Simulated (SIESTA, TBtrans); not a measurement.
# Transport through 5 atomic layers of CdS(001), S-terminated, between Ag(100) leads (relaxed at zero bias, lead layers held), part 3 of 3

Which level of theory is enough for the transmission of 5 atomic layers of CdS(001), S-terminated, between Ag(100) leads (relaxed at zero bias, lead layers held)? The current runs along the third cell vector; the first and last atoms are layers of the leads.

SIESTA 5.4.2 and TBtrans 5.4.2; PBE, numerical atomic orbitals (DZP), PseudoDojo norm-conserving files converted to PSML; other levels are named step by step (the session's first sound run).

So far, transmission at the Fermi level: step 5 (transmission at zero bias, case PBE, DZP, periodic) 0.0362. Also open channels of the lead: step 5 1.84.

### Step 6. Self-consistent junction, 0 V, case basis SZP

This step: PBE, numerical atomic orbitals (SZP), PseudoDojo norm-conserving files converted to PSML; periodic run of the junction (SIESTA 5.4.2).

Changed here: basis SZP. A smaller basis is cheaper as a rule and a larger one more complete; the conductance shows what that is worth. The electrode was run again at this level first.

File DEV.fdf:

```
SystemLabel DEV
NumberOfAtoms 31
NumberOfSpecies 3
%block ChemicalSpeciesLabel
  1 47 Ag
  2 16 S
  3 48 Cd
%endblock ChemicalSpeciesLabel
LatticeConstant 1.0 Ang
%block LatticeVectors
  4.150000 0.000000 0.000000
  0.000000 4.150000 0.000000
  0.000000 0.000000 33.970360
%endblock LatticeVectors
AtomicCoordinatesFormat Ang
%block AtomicCoordinatesAndAtomicSpecies
  0.000000 0.000000 1.037500 1
  2.075000 2.075000 1.037500 1
  2.075000 0.000000 3.112500 1
  0.000000 2.075000 3.112500 1
  0.000000 0.000000 5.187500 1
  2.075000 2.075000 5.187500 1
  2.075000 0.000000 7.262500 1
  0.000000 2.075000 7.262500 1
  -0.000000 -0.000000 9.286349 1
  2.075000 2.075000 9.300176 1
  2.075000 0.000000 11.270315 1
  0.000000 2.075000 11.441017 1
  -0.000000 0.000000 13.052610 2
  2.075000 0.000000 14.529160 3
  2.075000 2.075000 15.948256 2
  0.000000 2.075000 17.363878 3
  0.000000 0.000000 18.842721 2
  2.075000 -0.000000 20.453989 1
  0.000000 2.075000 20.622319 1
  0.000000 0.000000 22.611972 1
  2.075000 2.075000 22.598406 1
  2.075000 0.000000 24.646539 1
  0.000000 2.075000 24.647233 1
  0.000000 0.000000 26.707860 1
  2.075000 2.075000 26.707860 1
  2.075000 0.000000 28.782860 1
  0.000000 2.075000 28.782860 1
  0.000000 0.000000 30.857860 1
  2.075000 2.075000 30.857860 1
  2.075000 0.000000 32.932860 1
  0.000000 2.075000 32.932860 1
%endblock AtomicCoordinatesAndAtomicSpecies
XC.Functional GGA
XC.Authors PBE
PAO.BasisSize SZP
PAO.EnergyShift 0.01 Ry
PAO.SplitNorm 0.15
Mesh.Cutoff 300 Ry
ElectronicTemperature 300 K
Spin non-polarized
MaxSCFIterations 200
SCF.MustConverge true
SCF.DM.Tolerance 0.0001
SCF.H.Tolerance 0.001 eV
SCF.Mixer.Method Pulay
SCF.Mixer.Weight 0.05
SCF.Mixer.History 10
WriteMullikenPop 1
%block kgrid.MonkhorstPack
  6 0 0 0.0
  0 6 0 0.0
  0 0 2 0.0
%endblock kgrid.MonkhorstPack
%block TS.Elecs
  Left
  Right
%endblock TS.Elecs
%block TS.Elec.Left
  HS ELEC.TSHS
  DM-init bulk
  chemical-potential Left
  semi-inf-direction -A3
  electrode-position 1
  bulk true
  Eta 0.0001 eV
  Out-of-core true
  tbt.Out-of-core false
%endblock TS.Elec.Left
%block TS.Elec.Right
  HS ELEC.TSHS
  DM-init bulk
  chemical-potential Right
  semi-inf-direction +A3
  electrode-position end -1
  bulk true
  Eta 0.0001 eV
  Out-of-core true
  tbt.Out-of-core false
%endblock TS.Elec.Right
%block TS.ChemPots
  Left
  Right
%endblock TS.ChemPots
%block TS.ChemPot.Left
  mu V/2
  contour.eq
    begin
      C-Left
      T-Left
    end
%endblock TS.ChemPot.Left
%block TS.Contour.C-Left
  part circle
  from -130.0 eV + V/2 to -10 kT + V/2
  points 40
  method g-legendre
%endblock TS.Contour.C-Left
%block TS.Contour.T-Left
  part tail
  from prev to inf
  points 10
  method g-fermi
%endblock TS.Contour.T-Left
%block TS.ChemPot.Right
  mu -V/2
  contour.eq
    begin
      C-Right
      T-Right
    end
%endblock TS.ChemPot.Right
%block TS.Contour.C-Right
  part circle
  from -130.0 eV - V/2 to -10 kT - V/2
  points 40
  method g-legendre
%endblock TS.Contour.C-Right
%block TS.Contour.T-Right
  part tail
  from prev to inf
  points 10
  method g-fermi
%endblock TS.Contour.T-Right
TS.Elecs.Neglect.Principal true
TS.Contours.Eq.Pole 2.5 eV
%block TS.Contours.nEq
  neq
%endblock TS.Contours.nEq
%block TS.Contour.nEq.neq
  part line
  from -|V|/2 - 5 kT to |V|/2 + 5 kT
  delta 0.02 eV
  method mid-rule
%endblock TS.Contour.nEq.neq
Diag.ParallelOverK true
SaveElectrostaticPotential true
DM.UseSaveDM true
SolutionMethod diagon
TS.HS.Save true
```

The run is started by

```sh
OMP_NUM_THREADS=1 mpirun -n 4 siesta DEV.fdf > szp.scf0.out
```

The program printed:

```text
[...]
initatomlists: Number of atoms, orbitals, and projectors:     31   391   558
siesta: k-grid: Number of k-points = 46
Attempting to read DM from file... Failed...
InitMesh: MESH = 48 x 48 x 360 = 829440
[...]
iscf     Eharris(eV)        E_KS(eV)     FreeEng(eV)     dDmax    Ef(eV) dHmax(eV)
[...]
scf:   23  -120079.180095  -120079.180092  -120079.194290  0.000067 -2.341986  0.003415
   scf:   24  -120079.180094  -120079.180093  -120079.194290  0.000044 -2.342033  0.001606
   scf:   25  -120079.180095  -120079.180094  -120079.194291  0.000019 -2.342109  0.001369
   scf:   26  -120079.180097  -120079.180096  -120079.194291  0.000048 -2.342303  0.000348
[...]
SCF Convergence by DM+H criterion
max |DM_out - DM_in|         :     0.0000476726
max |H_out - H_in|      (eV) :     0.0003475324
SCF cycle converged after 26 iterations
siesta:         Total = -120079.180096
siesta:         Fermi =      -2.342303
Job completed
```

Wall time 80 s (4 MPI ranks of Intel Xeon Platinum 8488C (Sapphire Rapids), shared host); peak memory 1.1 GiB.

Numbers from this step:

* free energy: -120079.1943 eV
* Fermi energy: -2.342 eV
* orbitals: 391
* lead step: -0.02299 eV

Counted from each run's Fermi level, the end layer's on-site energies lie 0.023 eV from those of the bulk electrode, a small step on average. The largest force on an atom between the electrode layers is 0.31 eV/Å.

### Step 7. Transmission at zero bias, case basis SZP

This step: PBE, numerical atomic orbitals (SZP), PseudoDojo norm-conserving files converted to PSML; Hamiltonian of the periodic cell between leads' self-energies (TBtrans 5.4.2).

File TBT.fdf:

```
TS.Voltage 0 eV
TBT.HS DEV.TSHS
%block TBT.k
  12 0 0 0.0
  0 12 0 0.0
  0 0 1 0.0
%endblock TBT.k
%block TBT.Contour.line
  from -1.02 eV to 1.02 eV
  delta 0.04 eV
  method mid-rule
%endblock TBT.Contour.line
TBT.T.Bulk true
TBT.DOS.Gf true
TBT.T.Eig 0
TBT.Elecs.Eta 0.0001 eV
%include DEV.fdf
```

The run is started by

```sh
OMP_NUM_THREADS=1 mpirun -n 4 tbtrans TBT.fdf > szp.tbt0.out
```

The program printed:

```text
[set-up: chosen lines alone; mixer, timer, moment and ruler lines and repeats of a warning are left out throughout]
                           *  WELCOME TO TBtrans  *
reinit: Reading from file TBT.fdf
reinit: System Label: DEV
tbt: Number of transport k-points = 74
tbt: Electronic temperature (reference)             =  300.0000 K
tbt: No applied bias
tbt:           >> Electrodes <<
tbt: >> Left
tbt:   Chemical shift                               =    0.000000 eV
tbt:   Electronic temperature                       =  300.000000 K
[...]
tbt:   Electronic temperature                       =  300.000000 K
tbt:   Electrode self-energy imaginary Eta          =  0.1000E-03 eV
ts:              >> TBtrans contour <<
 Left principal cell is perfect!
 Right principal cell is perfect!
Region (15): [A]-device
  [ 9 -- 23 ]
  [ 1 -- 8 ]
  [ 9 -- 14 ]
  [ 24 -- 31 ]
  [ 17 -- 23 ]
Region (3): [TRI] device region
tbt: [memory] sum of electrode and sparse: 6.672 MB
tbt: Estimated file size of DEV.TBT.nc: 5.680 MB
[...]
Currents (ensure entire Fermi function window):
Left -> Right, V [V] / I [A]:  0.00000     V /  0.00000     A
Left -> Right, V [V] / P [W]:  0.00000     V /  0.00000     W
```

Run time: 90 s. Hardware: 4 MPI ranks; peak memory 0.22 GiB.

Numbers from this step:

```yaml
transmission_at_the_fermi_level: 0.03010
conductance: 0.03014 G₀
conductance_per_area: 1.36e13 S/m²
```

One spin. Transmission against energy, zero at the Fermi level:

| energy (eV) | transmission |
| --- | --- |
| -1.000 | 0.0656 |
| -0.960 | 0.0702 |
| -0.880 | 0.0528 |
| -0.840 | 0.0492 |
| -0.800 | 0.0463 |
| -0.720 | 0.0425 |
| -0.680 | 0.0409 |
| -0.640 | 0.0394 |
| -0.560 | 0.0369 |
| -0.520 | 0.0359 |
| -0.440 | 0.0342 |
| -0.400 | 0.0335 |
| -0.360 | 0.0329 |
| -0.280 | 0.0318 |
| -0.240 | 0.0314 |
| -0.200 | 0.0310 |
| -0.120 | 0.0305 |
| -0.080 | 0.0303 |
| -0.040 | 0.0302 |
| 0.000 | 0.0301 |
| 0.040 | 0.0301 |
| 0.080 | 0.0301 |
| 0.120 | 0.0301 |
| 0.200 | 0.0304 |
| 0.240 | 0.0315 |
| 0.280 | 0.0323 |
| 0.360 | 0.0339 |
| 0.400 | 0.0354 |
| 0.440 | 0.0362 |
| 0.520 | 0.0385 |
| 0.560 | 0.0397 |
| 0.640 | 0.0424 |
| 0.680 | 0.0438 |
| 0.720 | 0.0455 |
| 0.800 | 0.0491 |
| 0.840 | 0.0514 |
| 0.880 | 0.0538 |
| 0.960 | 0.0592 |
| 1.000 | 0.0622 |

The conductance is 0.0301 G0, 17 % under that of the case PBE, DZP, periodic. Per area that is a resistance of 0.0738 Ω µm².

### Step 8. The ladder of levels

This step: transmission of one junction over levels of basis, functional and code, with cost (SIESTA post-processed).

The levels are set side by side. They share one geometry, unless a row names other leads, so they differ by the settings that each row names.

Times from shared hosts. Ladder, by row:

| level | program | T at E_F, sum over listed spins | conductance (G0) | r.m.s. of T(E) from the first row | core-minutes, all zero-bias steps |
| --- | --- | --- | --- | --- | --- |
| PBE, DZP, periodic | TBtrans | 0.03624 | 0.03629 | 0 | 29.52 |
| basis SZP | TBtrans | 0.0301 | 0.03014 | 0.01304 | 12.13 |

1e-10 stands for smaller values and for energies where a level's lead has no channel. Table of transmission by energy, zero at the Fermi level:

| energy (eV) | PBE, DZP, periodic | basis SZP |
| --- | --- | --- |
| -1.000 | 0.0879 | 0.0656 |
| -0.960 | 0.0870 | 0.0702 |
| -0.880 | 0.0614 | 0.0528 |
| -0.840 | 0.0565 | 0.0492 |
| -0.800 | 0.0533 | 0.0463 |
| -0.720 | 0.0486 | 0.0425 |
| -0.680 | 0.0467 | 0.0409 |
| -0.640 | 0.0450 | 0.0394 |
| -0.560 | 0.0423 | 0.0369 |
| -0.520 | 0.0412 | 0.0359 |
| -0.440 | 0.0394 | 0.0342 |
| -0.400 | 0.0386 | 0.0335 |
| -0.360 | 0.0380 | 0.0329 |
| -0.280 | 0.0371 | 0.0318 |
| -0.240 | 0.0367 | 0.0314 |
| -0.200 | 0.0365 | 0.0310 |
| -0.120 | 0.0362 | 0.0305 |
| -0.080 | 0.0361 | 0.0303 |
| -0.040 | 0.0361 | 0.0302 |
| 0.000 | 0.0362 | 0.0301 |
| 0.040 | 0.0364 | 0.0301 |
| 0.080 | 0.0366 | 0.0301 |
| 0.120 | 0.0369 | 0.0301 |
| 0.200 | 0.0388 | 0.0304 |
| 0.240 | 0.0398 | 0.0315 |
| 0.280 | 0.0409 | 0.0323 |
| 0.360 | 0.0443 | 0.0339 |
| 0.400 | 0.0460 | 0.0354 |
| 0.440 | 0.0476 | 0.0362 |
| 0.520 | 0.0514 | 0.0385 |
| 0.560 | 0.0534 | 0.0397 |
| 0.640 | 0.0581 | 0.0424 |
| 0.680 | 0.0607 | 0.0438 |
| 0.720 | 0.0636 | 0.0455 |
| 0.800 | 0.0703 | 0.0491 |
| 0.840 | 0.0743 | 0.0514 |
| 0.880 | 0.0786 | 0.0538 |
| 0.960 | 0.0884 | 0.0592 |
| 1.000 | 0.0939 | 0.0622 |

### Step 9. What came out

| Property | Result |
| --- | --- |
| conductance, PBE, DZP, periodic | 0.0363 G₀ |
| conductance, basis SZP | 0.0301 G₀ |
| largest force component left on a free atom in the relaxation shown, at its settings | 0.0725 eV/Å |

In words: The conductance is 0.0363 G0 by PBE, DZP, periodic and spans 0.0301 (basis SZP) to 0.0363 G0 (PBE, DZP, periodic) over the 2 levels of the ladder counted here; side tests aren't counted. So the choice matters moderately. In the case PBE, DZP, periodic the junction passes 2.0 % of what the lead's channels allow. Among rungs that give a conductance the cost spans 12 to 30 core-minutes on shared hosts, where costs within about 30 % count as alike and the number of cycles enters too; no other level comes within 10 % of the conductance by PBE, DZP, periodic. The transverse mesh and the energy step were not refined, so the conductance is not shown to be converged. The barrier is strained to the lead's lattice, with one termination and registry; semilocal functionals give it too small a gap. Of the session's 8 records, 1 is not shown: repeated electrode runs and relaxations, cycles of the same form as earlier ones, some side tests of settings, or summaries that rest on unsound runs.

[Logs are printed without paths, hosts, clocks, repeated set-up lines and the standing remarks that a program may print on its own settings, such as how far it seeks lower states.]

[Hosts, paths, dates, database ids (printed as entryN), source tags and the programs' standing remarks are cut or masked in the printed files.]

[The hand estimate by Mott's formula is printed only where it lies within 25 % of the full integral.]
